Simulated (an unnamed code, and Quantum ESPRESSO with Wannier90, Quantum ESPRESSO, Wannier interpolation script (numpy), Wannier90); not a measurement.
# 2H PtSeTe monolayer in the unnamed code and in Quantum ESPRESSO with Wannier90

Aim: run one cell of 2H PtSeTe monolayer through two programs and see how far the Hall conductivities agree, and at what cost.

Program: unnamed code, and Quantum ESPRESSO with Wannier90. Level of theory: PBE, plane waves, spinors with spin–orbit coupling; Wannier interpolation. Results are calculated unless marked as measured.

### 1. The structure

The cell holds 3 atoms: 1 Pt, 1 Se and 1 Te. Its edges and angles: a = 3.376 Å, b = 3.376 Å, c = 16.430 Å, α = 90.0°, β = 90.0°, γ = 120.0°. own sheet built from covalent radii, 13 A of vacuum; start for a relaxation. Vacuum lies along c.

 

### 2. Coarse relaxation

The built sheet is only a guess, so atoms and in-plane cell are relaxed first, cheaply: no spin–orbit coupling and a coarse mesh. The height of the cell is held.

Input file input.yaml:

```yaml
crystal:
  lattice:
    - [3.3761, 0.0, 0.0]
    - [-1.68805, 2.923788, 0.0]
    - [0.0, 0.0, 16.43]
  atoms:
    - { symbol: Pt, position: [0.0, 0.0, 0.50542513] }
    - { symbol: Se, position: [0.33333333, 0.66666667, 0.60155846] }
    - { symbol: Te, position: [0.33333333, 0.66666667, 0.39301641] }
kpoints:
  mp_grid: { grid: [6, 6, 1] }
scf:
  occupations: { method: fermi_dirac, width: 0.05 }
  max_iter: 100
  lower_state_search: "off"
hamiltonian:
  xc: pbe
  pseudopotentials: { kind: paw, paw: { folder: soft_1 } }
relax:
  adjacent_minimum: "off"
  f_tol: 0.05
  max_steps: 40
  cell: { fix: [c, alpha, beta] }
```

Started as:

```sh
dft run input.yaml --threads 4 --pin off --max-ram 10240MiB --backend cpu --events-out ev --progress --plain --runs-dir out
```

Numbers of over 12 decimals in the logs are rounded to 6 here.

What it wrote:

```text
Engine: dft, x86_64-unknown-linux-gnu
Pseudopotentials: kind: paw
Pseudopotential: Pt, paw, valence charge 18, recommended cutoff 420 eV (normal), soft_1/Pt.paw
Pseudopotential: Se, paw, valence charge 16, recommended cutoff 420 eV (normal), soft_1/Se.paw
Pseudopotential: Te, paw, valence charge 16, recommended cutoff 420 eV (normal), soft_1/Te.paw
Functional definition: PBE
[...]
F+E_penalty+E_count = -24973.84078293 eV   max|allowed force component| = 1.575e-2 eV/Å   (the final SCF, on the basis selected at the relaxed cell)
  cell:  # Å, volume = 201.6314 Å³
    - [3.764393, 0, 0]
    - [-1.882197, 3.260060, 0]
    - [0, 0, 16.43]
  atoms:
    - { symbol: Pt, position: [-3.700743401630845e-17, -2.4671622953265837e-17, 0.502398] }
    - { symbol: Se, position: [0.333333, 0.666667, 0.591020] }
    - { symbol: Te, position: [0.333333, 0.666667, 0.406582] }
[key lines of the parts left out:]
SCF converged after 7 iterations
Free energy (F): -24973.840783 eV
Fermi energy:    1.469527 eV
P = ⅓ Tr σ = 0.0351 GPa (0.351 kbar)
```

The job ended after 11 s (4 threads of Intel Xeon Platinum 8259CL at 2.50GHz (Skylake/Cascade Lake), shared host; peak memory 0.56 GiB).

Step by step:

```csv
step,energy less that of the first step (eV),largest force component (eV/Å),pressure (GPa),volume (Å³)
1,0.0000,0.7177,4.43,162.18
2,-0.2717,0.7870,-0.49,178.78
3,-0.4227,0.3442,0.00,191.22
4,-0.4514,0.3111,0.22,198.88
5,-0.4579,0.1945,0.10,200.50
6,-0.4620,0.0104,-0.06,200.68
7,-0.4621,0.0013,-0.01,200.20
8*,-0.4708,0.0043,0.06,200.20
9,-0.4712,0.0158,0.04,201.63
10*,-0.4713,0.0157,0.04,201.63
```

Relaxation steps marked * repeat the geometry before them on a plane-wave basis chosen anew for their cell, so energy and pressure can jump there.

Forces are held to the 6 operations that the run works with; a distortion that breaks them can't arise in this run.

| cell as run | before | after | change |
| --- | --- | --- | --- |
| a (Å) | 3.376 | 3.764 | +11.5 % |
| b (Å) | 3.376 | 3.764 | +11.5 % |

The atoms that moved most (Å, along periodic axes as changes of fractional coordinates times the final cell, across vacuum about the mean position):

```
atom     dx     dy      dz  length
 Te3  0.000  0.000   0.223   0.223
 Se2  0.000  0.000  -0.173   0.173
 Pt1  0.000  0.000  -0.050   0.050
```

Final coordinates:

```
Pt Se Te
1.0
     3.76439    0.00000    0.00000
    -1.88220    3.26006    0.00000
     0.00000    0.00000   16.43000
Pt Se Te
1 1 1
Cartesian
  0.0000 0.0000 8.2544
  0.0000 2.1734 9.7105
  0.0000 2.1734 6.6801
```

### 3. Relaxation

A finer mesh and a tighter force limit finish the relaxation; a new start also renews the basis for the changed cell.

input.yaml, the sections that differ from step 2:

```yaml
crystal:
  lattice:
    - [3.7643931276, 0.0, 0.0]
    - [-1.8821965638, 3.2600600783, 0.0]
    - [0.0, 0.0, 16.43]
  atoms:
    - { symbol: Pt, position: [0.0, 0.0, 0.5023978893] }
    - { symbol: Se, position: [0.3333333333, 0.6666666667, 0.5910202964] }
    - { symbol: Te, position: [0.3333333333, 0.6666666667, 0.4065818143] }
kpoints:
  mp_grid: { grid: [7, 7, 1] }
relax:
  adjacent_minimum: "off"
  f_tol: 0.01
  max_steps: 60
  cell: { fix: [c, alpha, beta] }
# scf, hamiltonian: as in step 2
```

What it wrote:

```text
[...]
Crystal: 3 atoms, lattice volume = 201.631 Å³
Basis set: ecut = 420 eV, 3931 PW (Γ), exchange–correlation on 54×54×240 points (8 copies of the dense FFT grid, shifted against one another)
Bands: 30, of which v1, the nominal top of the filled ones, is band 25 counted from 1 (24 counted from 0)
Symmetry: 6 space group operations
[...]
k-points: 8 of 49 (time reversal used)
[...]
P = ⅓ Tr σ = -0.0019 GPa (-0.019 kbar)
--- Relaxed structure (5 steps of the walk, 5 accepted, 1 SCFs on fresh bases) ---
[...]
cell:  # Å, volume = 205.6429 Å³
    - [3.801656, 1.378993932341229e-18, 0]
    - [-1.900828, 3.292330, 0]
    - [0, 0, 16.43]
  atoms:
    - { symbol: Pt, position: [-5.008945614966693e-19, -3.700743415524896e-17, 0.501364] }
    - { symbol: Se, position: [0.333333, 0.666667, 0.589761] }
    - { symbol: Te, position: [0.333333, 0.666667, 0.408875] }
[key lines of the parts left out:]
SCF converged after 7 iterations
Free energy (F): -24973.858702 eV
Fermi energy:    1.494777 eV
```

Wall time 7.6 s (4 threads); peak memory 0.57 GiB.

The steps of the relaxation:

| step | energy less that of the first step (eV) | largest force component (eV/Å) | pressure (GPa) | volume (Å³) |
| --- | --- | --- | --- | --- |
| 1 | 0.0000 | 0.1345 | 0.00 | 201.63 |
| 2 | -0.0023 | 0.1499 | 0.33 | 204.00 |
| 3 | -0.0043 | 0.0464 | -0.04 | 205.79 |
| 4 | -0.0046 | 0.0123 | 0.01 | 205.57 |
| 5 | -0.0046 | 0.0002 | 0.00 | 205.64 |
| 6* | -0.0049 | 0.0004 | 0.00 | 205.64 |

Relaxation steps marked * repeat the geometry before them on a plane-wave basis chosen anew for their cell, so energy and pressure can jump there.

Forces are held to the 6 operations that the run works with; a distortion that breaks them can't arise in this run.

```csv
cell as run,before,after,change
a (Å),3.764,3.802,+1.0 %
b (Å),3.764,3.802,+1.0 %
```

The atoms that moved most (Å, along periodic axes as changes of fractional coordinates times the final cell, across vacuum about the mean position):

```csv
atom,dx,dy,dz,length
Te3,0.000,0.000,0.038,0.038
Se2,0.000,0.000,-0.021,0.021
Pt1,0.000,0.000,-0.017,0.017
```

Final coordinates:

```cif
data_structure
_symmetry_space_group_name_H-M 'P 1'
_symmetry_Int_Tables_number 1
_cell_length_a 3.8017
_cell_length_b 3.8017
_cell_length_c 16.4300
_cell_angle_alpha 90.000
_cell_angle_beta 90.000
_cell_angle_gamma 120.000
_cell_volume 205.64
loop_
_atom_site_label
_atom_site_type_symbol
_atom_site_fract_x
_atom_site_fract_y
_atom_site_fract_z
_atom_site_occupancy
Pt1 Pt 0.00000 0.00000 0.50136 1
Se2 Se 0.33333 0.66667 0.58976 1
Te3 Te 0.33333 0.66667 0.40888 1
```

The relaxations use PAW potentials, the runs below norm-conserving ones.

### 4. SCF on spinors, the unnamed code

Without spin–orbit coupling the spin Hall conductivity of a non-magnetic crystal vanishes, so the run uses two-component states. It also sets the energy scale for the windows of the Wannier step. A path through the zone is solved too, as a test for the model.

Input file input.yaml:

```yaml
crystal:
  lattice:
    - [3.8016557469, 0.0, 0.0]
    - [-1.9008278735, 3.2923304533, 0.0]
    - [0.0, 0.0, 16.43]
  atoms:
    - { symbol: Pt, position: [0.0, 0.0, 0.5013641917] }
    - { symbol: Se, position: [0.3333333333, 0.6666666667, 0.5897606281] }
    - { symbol: Te, position: [0.3333333333, 0.6666666667, 0.4088751801] }
kpoints:
  mp_grid: { grid: [6, 6, 1] }
  band_path:
    path:
      - [0.0, 0.0, 0.0]
      - [0.5, 0.0, 0.0]
      - [0.3333333333, 0.3333333333, 0.0]
      - [0.0, 0.0, 0.0]
    npoints: 15
scf:
  occupations: { method: fermi_dirac, width: 0.05 }
  n_extra_bands: 8
  max_iter: 120
  lower_state_search: "off"
hamiltonian:
  xc: pbe
  pseudopotentials: { kind: nc_fr }
magnetization:
  noncollinear: true
  spin_orbit: true
basis:
  ecutwfc: 940.0
output:
  write_bands: true
  eigenvalues: true
checkpoint:
  write: ck
```

What it wrote:

```text
Warning: basis.ecutwfc = 940 eV is below the records' recommended 1170.089609 eV, and the density's cutoff is lower with it unless basis.ecutrho_ratio is high enough to keep the records' density cutoff: compare with a run at a higher cutoff
[...]
k-point 0: bands = [... 46 lower, 1.8473, 1.8473, 2.0233, 2.0233, 2.5336, 2.5336, 3.0474, 3.0474, ... 4 higher]
  k-point 1: bands = [... 46 lower, 1.1064, 1.2216, 1.4900, 1.6375, 1.7247, 1.7408, 2.6320, 2.6972, ... 4 higher]
  k-point 2: bands = [... 46 lower, 0.0890, 0.1675, 0.6294, 0.6303, 2.0933, 2.1533, 2.8099, 2.8224, ... 4 higher]
  k-point 6: bands = [... 46 lower, -1.2214, -1.1693, 0.0736, 0.7885, 1.7878, 1.9142, 2.8025, 2.9677, ... 4 higher]
[key lines of the parts left out:]
SCF converged after 7 iterations
Magnetization: |M| = 0.0000 μB,  M = (+0.0000, +0.0000, +0.0000) μB
Free energy (F): -9707.761049 eV
Fermi energy:    1.621750 eV
```

The job ended after 59 s (4 threads; peak memory 2.9 GiB; 3.9 min of CPU time).

This step gave:

```yaml
fermi_energy: 1.622 eV
```

The run, held to time reversal, converged; its Fermi energy lies at 1.62 eV on this program's zero.

The cutoff lies under the one recommended for these potentials, to save time; total energies need not be converged at it.

### 5. Topological invariants

The run restarts from the converged density, follows the filled states over planes of the zone, and reads parities where the symmetry of the state allows it.

input.yaml, the sections that differ from step 4:

```yaml
kpoints:
  mp_grid: { grid: [6, 6, 1] }
checkpoint:
  read: ck
output:
  topological_invariants: true
# crystal, scf, hamiltonian, magnetization, basis: as in step 4
```

What it wrote:

```text
[...]
Crystal: 3 atoms, lattice volume = 205.643 Å³
Basis set: ecut = 940 eV, 13487 PW (Γ)
Bands: 58, of which v1, the nominal top of the filled ones, is band 50 counted from 1 (49 counted from 0)
Symmetry: 6 space group operations + 6 with time reversal
[...]
k-points: 7 of 36 (time reversal used)
[...]
smallest direct gap kept (no minimum is searched for): 0.0096 eV, known to 1.3e-3 eV, at k = (0.1094, 0.7656, 0.0000) in reciprocal vectors
  plane       ν
  k3 = 0      –   in a cell that reaches it, or an image of one, bands 50 and 51 are not found separated: smallest gap kept 0.0096 eV, known to 1.3e-3 eV, at k = (0.1094, 0.7656, 0.0000) in reciprocal vectors
[key lines of the parts left out:]
Converged-ψ floor refinement (derivative, response, wavefunction or occupation consumer): ⟨swp⟩=7.4  Hψ=3028  notcnv=0
SCF converged after 3 iterations
Magnetization: |M| = 0.0000 μB,  M = (+0.0000, +0.0000, +0.0000) μB
Free energy (F): -9707.761049 eV
Fermi energy:    1.621926 eV
```

Wall time 74 s (4 threads); peak memory 4.7 GiB; 4.3 min of CPU time.

Planes of the zone:

```
normal   place                         result
    b3  centre  bands touch or are unresolved
```

The lowest 50 bands and the next ones touch, or come too close for this mesh to tell, so no index of the whole zone is read.

### 6. Wannier functions

Hall sums need up to millions of k-points, far too many to solve directly. Wannier functions carry the Hamiltonian from a coarse mesh to any point. States in the frozen window are kept exactly on the mesh, and the wide outer window gives the s and p orbitals states to project on.

Trial orbitals: Pt 6s, Pt 5d, Se 4s, Se 4p, Te 5s and Te 5p (28 spinor functions). The windows are counted from the Fermi energy of the run before: outer to 10.0 eV above it, frozen to 2.0 eV.

input.yaml: that of step 5 with these lines changed.

```diff
@@ -26,3 +26,14 @@
   read: ck
+  post_process_only: true
 output:
-  topological_invariants: true
+  wannier:
+    kmesh: [4, 4, 1]
+    projections:
+      - { species: Pt, l: s, shell: 6 }
+      - { species: Pt, l: d, shell: 5 }
+      - { species: Se, l: s, shell: 4 }
+      - { species: Se, l: p, shell: 4 }
+      - { species: Te, l: s, shell: 5 }
+      - { species: Te, l: p, shell: 5 }
+    seedname: w
+    disentanglement: { window: [-12.95, 11.62], frozen_window: [-12.95, 3.66] }
```

What it wrote:

```text
[...]
Crystal: 3 atoms, lattice volume = 205.643 Å³
Basis set: ecut = 940 eV, 13487 PW (Γ)
Bands: 58, of which v1, the nominal top of the filled ones, is band 50 counted from 1 (49 counted from 0)
Symmetry: 6 space group operations + 6 with time reversal
[...]
k-points: 7 of 36 (time reversal used)
Projection manifold: j_resolved (fully-relativistic pseudo-atomic orbitals)
[...]
--- Band table (eV; the first three rows and the last of 7) ---
  k-point 0: bands = [... 46 lower, 1.8473, 1.8473, 2.0233, 2.0233, 2.5336, 2.5336, 3.0474, 3.0474, ... 4 higher]
  k-point 1: bands = [... 46 lower, 1.1064, 1.2216, 1.4900, 1.6375, 1.7247, 1.7408, 2.6320, 2.6972, ... 4 higher]
  k-point 2: bands = [... 46 lower, 0.0890, 0.1675, 0.6294, 0.6303, 2.0933, 2.1533, 2.8099, 2.8224, ... 4 higher]
  k-point 6: bands = [... 46 lower, -1.2214, -1.1693, 0.0736, 0.7885, 1.7878, 1.9142, 2.8025, 2.9677, ... 4 higher]
[key lines of the parts left out:]
Magnetization: |M| = 0.0000 μB,  M = (+0.0000, +0.0000, +0.0000) μB
Free energy (F): -9707.761049 eV
Fermi energy:    1.621750 eV
```

The job ended after 77 s (4 threads; peak memory 2.8 GiB; 5 min of CPU time).

The run warns that some states missed the solver's threshold; the test on the path below shows whether that reached the model.

The run wrote the overlaps, projections and energies for the next step.

### 7. Interpolation on dense meshes

The spin Berry curvature peaks sharply where spin–orbit coupling splits states near the Fermi energy, so the sum is repeated on finer meshes, and a temperature smooths the occupation step.

A script picks the subspace from the projections, lowers the spread by a short descent, and takes spin and orbital operators from the orthonormalised projections. Pairs of states closer than 0.02 eV are damped in the spin and orbital sums (the key broadening serves the optics alone). Meshes are rounded to multiples of the Wannier mesh, and the results are averaged over the point group, which imposes its zeros and equalities. The tops of the windows are set anew from the energies on the Wannier mesh. The cell holds 16.4 Å along the normal, vacuum included. Logs give S/cm of that cell; tables and results give the sheet's conductance, and components with a current or field along the normal have no meaning.

Input file berry.in:

```
seed = w
model = projections
fermi_energy = 1.62175
temperature = 100
threads = 4
electrons = 22
meshes = 48 48 1  108 108 1  160 160 1
reduce_mesh = true
outer_window = -12.95 11.56
frozen_window = -12.95 3.91
subspace_iterations = 15
spread_steps = 150
start = atomic
broadening = 0.1
plane = -0.5 -0.5 -0.0  1 0 0  0 1 0
plane_points = 61
node_window = 0.2
node_mesh = 14
bands_file = bands.tsv
path = 0 0 0  0.5 -0 0  0.33333333 0.33333333 0  0 0 0
check_window = 1.5
```

Started as:

```sh
python berry.py berry.in
```

What it wrote:

```text
Wannier interpolation of Berry-phase quantities

 bands 80, functions 28, k-points 16 (4 4 1), neighbours 8
 states in the outer window: 46 to 51; frozen: 26 to 26
 subspace: Omega_I = 35.3337 A^2 after 15 iterations; least singular value of the projections 4.58e-01; spread descent 150 steps; share on the trial orbitals 0.9888
 total spread 42.1166 A^2
   n      centre (A)                     spread (A^2)
   1   -0.0001    0.0085    8.4539     2.8221
   2    0.0004    0.0088    8.4535     2.8235
   3   -0.0005    0.0031    8.2177     1.0589
   4    0.0005    0.0031    8.2177     1.0588
   5    0.0006   -0.0071    8.2207     1.0850
   6   -0.0004   -0.0071    8.2207     1.0851
[...]
sums are averaged over 12 operations of the point group (6 with time reversal)
 Fermi level of the model for 22 electrons at 100 K: 1.6819 eV (+60 meV from the typed one)

 bands on the path within 1.5 eV of the Fermi level: miss against the run's own, r.m.s. 28.7 meV, largest 115 meV (629 levels)
 model ready after 4 s

 anomalous Hall conductivity at the Fermi level (S/cm)
   mesh            T = 0: yz          zx          xy    |  T: yz          zx          xy       seconds   points summed
   48   48    1          0.0         0.0         0.0  |         0.0         0.0         0.0       1.5      2304
  108  108    1          0.0         0.0         0.0  |         0.0         0.0         0.0       0.7      1200
  160  160    1          0.0         0.0         0.0  |         0.0         0.0         0.0       1.5      2464
 mesh 48 48 1: spin Hall z:xy x:yz y:zx      64.3     -22.3     -19.4; orbital     747.4    -146.4      32.9; Nernst   0.000   0.000   0.000
 mesh 108 108 1: spin Hall z:xy x:yz y:zx       3.3     -20.9     -20.1; orbital     764.0    -147.5      11.4; Nernst   0.000   0.000   0.000
 mesh 160 160 1: spin Hall z:xy x:yz y:zx      14.4     -21.4     -19.4; orbital     763.0    -147.6      13.2; Nernst   0.000   0.000   0.000
 largest part removed by the averaging on the shifted mesh 48 48 1 (noise of model and mesh): ahc 6, shc 34, ohc 40

 at the Fermi level, T = 100 K: states below 22.000, density of states 2.189 /eV a cell
[...]
plasma energies xx yy zz (eV):    2.127    2.127    0.000
[...]
spin Hall conductivity ((hbar/e) S/cm); rows current, columns field
   x        75.6        0.0        0.0
             0.0      -75.6      -21.4
             0.0       19.4        0.0
   y         0.0      -75.6       21.4
           -75.6        0.0        0.0
           -19.4        0.0        0.0
   z         0.0       14.4        0.0
           -14.4        0.0        0.0
             0.0        0.0        0.0
 orbital (atom-centred) Hall conductivity ((hbar/e) S/cm); rows current, columns field
   x        21.9        0.0        0.0
             0.0      -21.9     -147.6
             0.0      -13.2        0.0
   y         0.0      -21.9      147.6
           -21.9        0.0        0.0
            13.2        0.0        0.0
   z         0.0      763.0        0.0
          -763.0        0.0        0.0
             0.0        0.0        0.0
 Berry curvature dipole D_ab:   0.0000  -0.0168   0.0000   0.0168   0.0000   0.0000   0.0000   0.0000   0.0000

[...]
curvature map on 61 x 61 points: largest |Omega| x y z (A^2)       43.2       41.3      663.3

 touching points of neighbouring bands within 0.2 eV: 1 found (0 s; the search isn't exhaustive)
    k (fractional)              lower band  E-EF (eV)  Chern number
   0.0000   0.0000   0.0000       19       0.165 line or unresolved

 done after 10 s
```

Elapsed: 10 s, on 4 threads; peak memory 0.13 GiB; 22 s of CPU time.

Counting electrons on the dense mesh moves the Fermi energy by +60 meV from the typed one; the mesh and smearing of the self-consistent run and the miss of the model all enter. All sums of the script use the moved value.

The model follows the run's bands within 1.5 eV of the Fermi energy to 29 meV r.m.s. and 115 meV at worst, inside the 50 and 400 meV that were set as limits.

On the meshes from coarse to fine the spin Hall component z:xy at 100 K reads 0.273, 0.014 and 0.061 (hbar/e) e²/h. The value is small, and the last step changes it by about 0.05.

T = 100 K, mesh [160, 160, 1]. Spin Hall conductivity, z:xy against shift of the Fermi energy, zero at the neutral filling:

shift of the Fermi energy (eV), spin Hall conductivity, z:xy ((hbar/e) e²/h) and a bar from the least value:
```
    -1.50       0.39 #####
    -1.35       0.28 ####
    -1.20       0.22 ###
    -1.05       0.20 ###
    -0.95       0.19 ###
    -0.80       0.32 ####
    -0.65       0.16 ##
    -0.50       0.13 ##
    -0.35       0.27 ####
    -0.20       0.69 ########
    -0.05       0.34 ####
     0.00       0.06 #
     0.05       0.33 ####
     0.20       0.85 ##########
     0.35       0.65 ########
     0.50       0.91 ###########
     0.65       1.08 #############
     0.80       1.47 #################
     0.95       2.25 ###########################
     1.05       2.55 ##############################
     1.20       0.45 ######
     1.35      -0.04 
     1.50      -0.04
```

[end of part 1 of 2]

[Logs and program files are shortened in this print: banners, set-up blocks, solver, clock and traceback lines can be left out without a mark of their own.]

[Logs are printed without paths, hosts, clocks, repeated set-up lines and the standing remarks that a program may print on its own settings, such as how far it seeks lower states.]

[Hosts, paths, dates, database ids (printed as entryN), source tags and the programs' standing remarks are cut or masked in the printed files.]

[Where a cell is said to come from a database of computed structures, the database is the Materials Project.]

[Lattice constants of own cells that a recipe calls measured were typed without a cited source.]

[This study's Quantum ESPRESSO runs used version 7.5.]
